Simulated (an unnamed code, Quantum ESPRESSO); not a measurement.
# Screening and band shifts of honeycomb GaAs, 1 layer, part 2 of 6

Wanted: polarisability and gap of honeycomb GaAs, 1 layer against a perpendicular field.

Quantum ESPRESSO 7.5; plane-wave DFT, LDA, GBRV ultrasoft pseudopotentials; geometry and cross-check by the unnamed code with PAW datasets.

So far. Step 2 (Relaxation with the unnamed code): Little changed from the start: no atom moved by 0.005 Å and no cell edge by 0.1 %.

## (3) Self-consistent run: no field

The zero-field run is the reference. tefield and dipfield are on already, so that all runs share k-points and boundary.

Level of this step: plane-wave DFT, LDA, GBRV ultrasoft pseudopotentials (Quantum ESPRESSO 7.5).

Contents of f0.in:

```
&control
  prefix = 'f0'
  outdir = './out'
  pseudo_dir = './pseudo'
  calculation = 'scf'
  tprnfor = .true.
  tefield = .true.
  dipfield = .true.
/
&system
  ibrav = 0
  nat = 2
  ntyp = 2
  ecutwfc = 40
  ecutrho = 200
  occupations = 'smearing'
  smearing = 'fd'
  degauss = 0.004
  edir = 3
  emaxpos = 0.97
  eopreg = 0.04
  eamp = 0.0
/
&electrons
  conv_thr = 1e-09
  mixing_beta = 0.4
  electron_maxstep = 120
  mixing_mode = 'plain'
/
ATOMIC_SPECIES
  As  74.9216  as_lda_v1.uspp.F.UPF
  Ga  69.7230  ga_lda_v1.4.uspp.F.UPF
CELL_PARAMETERS angstrom
  4.04654151092871 0.00000000000000 -0.00000000000000
  -2.02327075546435 3.50440774593253 0.00000000000000
  -0.00000000000000 0.00000000000000 17.58000000000000
ATOMIC_POSITIONS crystal
  As  0.666666666667 0.333333333333 0.483513096955
  Ga  0.333333333333 0.666666666667 0.516486903045
K_POINTS automatic
  12 12 1 0 0 0
```

On the command line:

```bash
$ OMP_NUM_THREADS=1 mpirun -n 4 pw.x -nk 4 -in f0.in > f0.out
```

Output:

```text
Program PWSCF v.7.5 starts
[citation notice left out]

     Parallel version (MPI & OpenMP), running on       4 processor cores
     Number of MPI processes:                 4
     Threads/MPI process:                     1

     MPI processes distributed on     1 nodes
[...]
Current dimensions of program PWSCF are:
     Max number of different atomic species (ntypx) = 10
     Max number of k-points (npk) =  40000
     Max angular momentum in pseudopotentials (lmaxx) =  4
     Presently no symmetry can be used with electric field

     K-points division:     npool     =       4
     Subspace diagonalization in iterative solution of the eigenvalue problem:
     a serial algorithm will be used

     G-vector sticks info
     --------------------
     sticks:   dense  smooth     PW     G-vecs:    dense   smooth      PW
     Sum         805     649    199                80369    57613   10305

     Using Slab Decomposition

     bravais-lattice index     =            0
     lattice parameter (alat)  =       7.6469  a.u.
     unit-cell volume          =    1682.3413 (a.u.)^3
     number of atoms/cell      =            2
     number of atomic types    =            2
     number of electrons       =        24.00
     number of Kohn-Sham states=           16
     kinetic-energy cutoff     =      40.0000  Ry
     charge density cutoff     =     200.0000  Ry
     scf convergence threshold =      1.0E-09
     mixing beta               =       0.4000
     number of iterations used =            8  plain     mixing
     Exchange-correlation=  SLA  PZ   NOGX NOGC
                           (   1   1   0   0   0   0   0)

     celldm(1)=   7.646855  celldm(2)=   0.000000  celldm(3)=   0.000000
     celldm(4)=   0.000000  celldm(5)=   0.000000  celldm(6)=   0.000000

     crystal axes: (cart. coord. in units of alat)
               a(1) = (   1.000000   0.000000  -0.000000 )
               a(2) = (  -0.500000   0.866025   0.000000 )
               a(3) = (  -0.000000   0.000000   4.344451 )

     reciprocal axes: (cart. coord. in units 2 pi/alat)
               b(1) = (  1.000000  0.577350  0.000000 )
               b(2) = ( -0.000000  1.154701 -0.000000 )
               b(3) = (  0.000000  0.000000  0.230179 )

     PseudoPot. # 1 for As read from file:
     ./pseudo/as_lda_v1.uspp.F.UPF
     Pseudo is Ultrasoft + core correction, Zval =  5.0
     Generated by new atomic code, or converted to UPF format
     Using radial grid of  875 points,  6 beta functions with:
                l(1) =   0
                l(2) =   0
                l(3) =   1
                l(4) =   1
                l(5) =   2
                l(6) =   2
     Q(r) pseudized with  8 coefficients,  rinner =    1.300   1.300   1.300
                                                       1.300   1.300

     PseudoPot. # 2 for Ga read from file:
     ./pseudo/ga_lda_v1.4.uspp.F.UPF
     Pseudo is Ultrasoft + core correction, Zval = 19.0
     Generated by new atomic code, or converted to UPF format
     Using radial grid of  871 points,  6 beta functions with:
                l(1) =   0
                l(2) =   0
                l(3) =   1
                l(4) =   1
                l(5) =   2
                l(6) =   2
     Q(r) pseudized with  8 coefficients,  rinner =    1.250   1.250   1.250
                                                       1.250   1.250

     atomic species   valence    mass     pseudopotential
     As                5.00    74.92160     As( 1.00)
     Ga               19.00    69.72300     Ga( 1.00)

     No symmetry found

   Cartesian axes

     site n.     atom                  positions (alat units)
         1        As     tau(   1) = (   0.5000000   0.2886751   2.1005988  )
         2        Ga     tau(   2) = (  -0.0000000   0.5773503   2.2438519  )

     number of k points=    74  Fermi-Dirac smearing, width (Ry)=  0.0040
                       cart. coord. in units 2pi/alat
        k(    1) = (   0.0000000   0.0000000   0.0000000), wk =   0.0138889
        k(    2) = (   0.0000000   0.0962250   0.0000000), wk =   0.0277778
        k(    3) = (   0.0000000   0.1924501   0.0000000), wk =   0.0277778
        k(    4) = (   0.0000000   0.2886751   0.0000000), wk =   0.0277778
        k(    5) = (   0.0000000   0.3849002   0.0000000), wk =   0.0277778
        k(    6) = (   0.0000000   0.4811252   0.0000000), wk =   0.0277778
        k(    7) = (   0.0000000  -0.5773503   0.0000000), wk =   0.0138889
        k(    8) = (   0.0833333   0.0481125   0.0000000), wk =   0.0277778
        k(    9) = (   0.0833333   0.1443376   0.0000000), wk =   0.0277778
        k(   10) = (   0.0833333   0.2405626   0.0000000), wk =   0.0277778
[...]
k(   74) = (  -0.5000000  -0.8660254   0.0000000), wk =   0.0138889

     Dense  grid:    80369 G-vectors     FFT dimensions: (  36,  36, 150)

     Smooth grid:    57613 G-vectors     FFT dimensions: (  32,  32, 135)

     Initial potential from superposition of free atoms

     starting charge      22.9998, renormalised to      24.0000

     negative rho (up, down):  2.517E-03 0.000E+00

     Adding external electric field

     Computed dipole along edir(3) :
        Dipole                0.2380 Ry au,          0.6048 Debye
        Dipole field          0.0018 Ry au,

        Potential amp.       -0.1134 Ry
        Total length         31.8925 bohr

     Starting wfcs are   16 randomized atomic wfcs

     Self-consistent Calculation

     iteration #  1     ecut=    40.00 Ry     beta= 0.40
     Davidson diagonalization with overlap
     ethr =  1.00E-02,  avg # of iterations =  6.9

     negative rho (up, down):  1.123E-03 0.000E+00

     Adding external electric field

     Computed dipole along edir(3) :
        Dipole                0.4243 Ry au,          1.0784 Debye
        Dipole field          0.0032 Ry au,

        Potential amp.       -0.2021 Ry
        Total length         31.8925 bohr

     total energy              =    -452.12900176 Ry
     estimated scf accuracy    <       6.58351549 Ry

     iteration #  2     ecut=    40.00 Ry     beta= 0.40
[...]
negative rho (up, down):  8.584E-04 0.000E+00

[...]
Dipole               -0.2076 Ry au,         -0.5275 Debye
[...]
total energy              =    -454.60301775 Ry
     estimated scf accuracy    <       1.05474718 Ry

     iteration #  3     ecut=    40.00 Ry     beta= 0.40
[...]
negative rho (up, down):  6.571E-04 0.000E+00

[...]
Dipole                0.0849 Ry au,          0.2158 Debye
[...]
total energy              =    -454.73773928 Ry
     estimated scf accuracy    <       0.15229962 Ry

     iteration #  4     ecut=    40.00 Ry     beta= 0.40
[...]
negative rho (up, down):  5.803E-04 0.000E+00

[...]
Dipole                0.1297 Ry au,          0.3298 Debye
[...]
total energy              =    -454.73468833 Ry
     estimated scf accuracy    <       0.02851248 Ry

     iteration #  5     ecut=    40.00 Ry     beta= 0.40
[...]
negative rho (up, down):  5.189E-04 0.000E+00

[...]
Dipole                0.1076 Ry au,          0.2734 Debye
[...]
total energy              =    -454.74238945 Ry
     estimated scf accuracy    <       0.00121001 Ry

     iteration #  6     ecut=    40.00 Ry     beta= 0.40
[...]
c_bands:  1 eigenvalues not converged
[...]
negative rho (up, down):  4.776E-04 0.000E+00

[...]
Dipole                0.1027 Ry au,          0.2610 Debye
[...]
total energy              =    -454.74191527 Ry
     estimated scf accuracy    <       0.00095906 Ry

     iteration #  7     ecut=    40.00 Ry     beta= 0.40
[...]
negative rho (up, down):  4.505E-04 0.000E+00

[...]
Dipole                0.1037 Ry au,          0.2637 Debye
[...]
total energy              =    -454.74223912 Ry
     estimated scf accuracy    <       0.00005600 Ry

     iteration #  8     ecut=    40.00 Ry     beta= 0.40
[...]
negative rho (up, down):  4.353E-04 0.000E+00

[...]
Dipole                0.1043 Ry au,          0.2652 Debye
[...]
total energy              =    -454.74225895 Ry
     estimated scf accuracy    <       0.00000234 Ry

     iteration #  9     ecut=    40.00 Ry     beta= 0.40
[...]
negative rho (up, down):  4.252E-04 0.000E+00

[...]
Dipole                0.1038 Ry au,          0.2638 Debye
[...]
total energy              =    -454.74226054 Ry
     estimated scf accuracy    <       0.00000145 Ry

     iteration # 10     ecut=    40.00 Ry     beta= 0.40
[...]
negative rho (up, down):  4.194E-04 0.000E+00

[...]
Dipole                0.1040 Ry au,          0.2644 Debye
[...]
total energy              =    -454.74226096 Ry
     estimated scf accuracy    <       0.00000005 Ry

     iteration # 11     ecut=    40.00 Ry     beta= 0.40
[...]
negative rho (up, down):  4.158E-04 0.000E+00

[...]
Dipole                0.1040 Ry au,          0.2644 Debye
[...]
total energy              =    -454.74226097 Ry
     estimated scf accuracy    <       0.00000001 Ry

     iteration # 12     ecut=    40.00 Ry     beta= 0.40
[...]
negative rho (up, down):  4.136E-04 0.000E+00

[...]
Dipole                0.1040 Ry au,          0.2644 Debye
[...]
total energy              =    -454.74226098 Ry
     estimated scf accuracy    <          1.1E-09 Ry

     iteration # 13     ecut=    40.00 Ry     beta= 0.40
[...]
negative rho (up, down):  4.102E-04 0.000E+00

[...]
Dipole                0.1040 Ry au,          0.2644 Debye
[...]
End of self-consistent calculation

          k = 0.0000 0.0000 0.0000 (  7249 PWs)   bands (ev):

   -96.9232 -96.8272 -96.8272 -17.7805 -17.7109 -17.7109 -17.6563 -17.6563
   -14.4587  -5.8127  -3.4429  -3.4429  -2.3717   0.1485   1.6590   1.9478

          k = 0.0000 0.0962 0.0000 (  7199 PWs)   bands (ev):

   -96.9231 -96.8271 -96.8270 -17.7797 -17.7118 -17.7094 -17.6569 -17.6554
   -14.3945  -5.8623  -4.2057  -3.5766  -1.6089   0.2194   1.5154   2.0266

          k = 0.0000 0.1925 0.0000 (  7211 PWs)   bands (ev):

   -96.9231 -96.8271 -96.8270 -17.7788 -17.7133 -17.7057 -17.6586 -17.6528
   -14.2062  -6.3140  -4.8071  -3.8962  -0.9217   0.3106   1.6027   2.2493

          k = 0.0000 0.2887 0.0000 (  7187 PWs)   bands (ev):

   -96.9232 -96.8270 -96.8270 -17.7800 -17.7132 -17.7015 -17.6609 -17.6482
   -13.9103  -7.2782  -4.7168  -4.2593  -0.8801   0.1778   1.9932   2.6512

          k = 0.0000 0.3849 0.0000 (  7173 PWs)   bands (ev):

   -96.9231 -96.8270 -96.8270 -17.7837 -17.7110 -17.6983 -17.6628 -17.6427
   -13.5473  -8.2487  -4.5676  -4.3715  -1.1486  -0.1750   2.2265   3.2496

          k = 0.0000 0.4811 0.0000 (  7196 PWs)   bands (ev):

   -96.9231 -96.8271 -96.8270 -17.7876 -17.7087 -17.6965 -17.6641 -17.6381
   -13.2090  -8.9767  -4.7687  -3.9896  -1.4583  -0.5662   2.6907   3.8964

[...]
the Fermi energy is    -2.7966 ev

!    total energy              =    -454.74226098 Ry
     estimated scf accuracy    <          2.5E-10 Ry
     smearing contrib. (-TS)   =      -0.00000045 Ry
     internal energy E=F+TS    =    -454.74226053 Ry

     The total energy is F=E-TS. E is the sum of the following terms:
     one-electron contribution =   -1029.62781460 Ry
     hartree contribution      =     513.75404220 Ry
     xc contribution           =     -78.70277835 Ry
     ewald contribution        =     139.83420942 Ry
     electric field correction =       0.00008080 Ry

     convergence has been achieved in  13 iterations

     negative rho (up, down):  4.102E-04 0.000E+00

     Forces acting on atoms (cartesian axes, Ry/au):

     atom    1 type  1   force =    -0.00000024    0.00000053    0.00792741
     atom    2 type  2   force =     0.00000024   -0.00000053   -0.00792741

     Total force =     0.011211     Total SCF correction =     0.000024

[...]
=------------------------------------------------------------------------------=
   JOB DONE.
=------------------------------------------------------------------------------=
[key lines of the parts left out:]
Dipole field          0.0008 Ry au,
```

Read from the output:

| Item | Value |
| --- | --- |
| free energy | -6187.0837 eV |
| Fermi energy | -2.797 eV |
| dipole along the normal | 0.05505 e·Å |
| valence top, on the run's zero | -3.283 eV |
| conduction bottom, on the run's zero | -2.372 eV |
| gap by band count | 0.9117 eV |

The run needed 13 iterations to bring the estimated error under 1e-09 Ry; the largest force on any atom, held or free, is 0.20 eV/Å.

## (4) Electrostatic potential

plot_num = 11 writes the bare and Hartree potential. It leaves out exchange and correlation, which fade slowly, so it flattens close to the surface.

Contents of f0.pot.in:

```
&inputpp
  prefix = 'f0'
  outdir = './out'
  filplot = 'f0.pot.dat'
  plot_num = 11
/
```

On the command line:

```bash
$ OMP_NUM_THREADS=1 mpirun -n 4 pp.x -in f0.pot.in > f0.pot.out
```

Read from the output:

| Property | Result |
| --- | --- |
| slope of the potential above | 3.42e-5 eV/Å |
| upper vacuum line continued to the top atoms, over the valence top | 5.083 eV |
| slope of the potential below | -5.95e-5 eV/Å |
| lower vacuum line continued to the bottom atoms, over the valence top | 5.786 eV |
| vacuum level at the upper face over the valence top of the mesh | 5.084 eV |
| vacuum level at the lower face over the valence top of the mesh | 5.786 eV |

The vacuum is flat to 0.1 meV/Å, so its level is well defined. Inside the slab the curve depends on the local part of the pseudopotentials; only the vacuum level has a meaning of its own.

[end of part 2 of 6]

[Logs are printed without paths, hosts, clocks, repeated set-up lines and the standing remarks that a program may print on its own settings, such as how far it seeks lower states.]

[Hosts, paths, dates, database ids (printed as entryN), source tags and the programs' standing remarks are cut or masked in the printed files.]

[Maps of the electrostatic potential energy from the unnamed code leave out the sawtooth potential of an applied field or a dipole correction, so their vacuum need not be flat; planar profiles and work functions include it.]
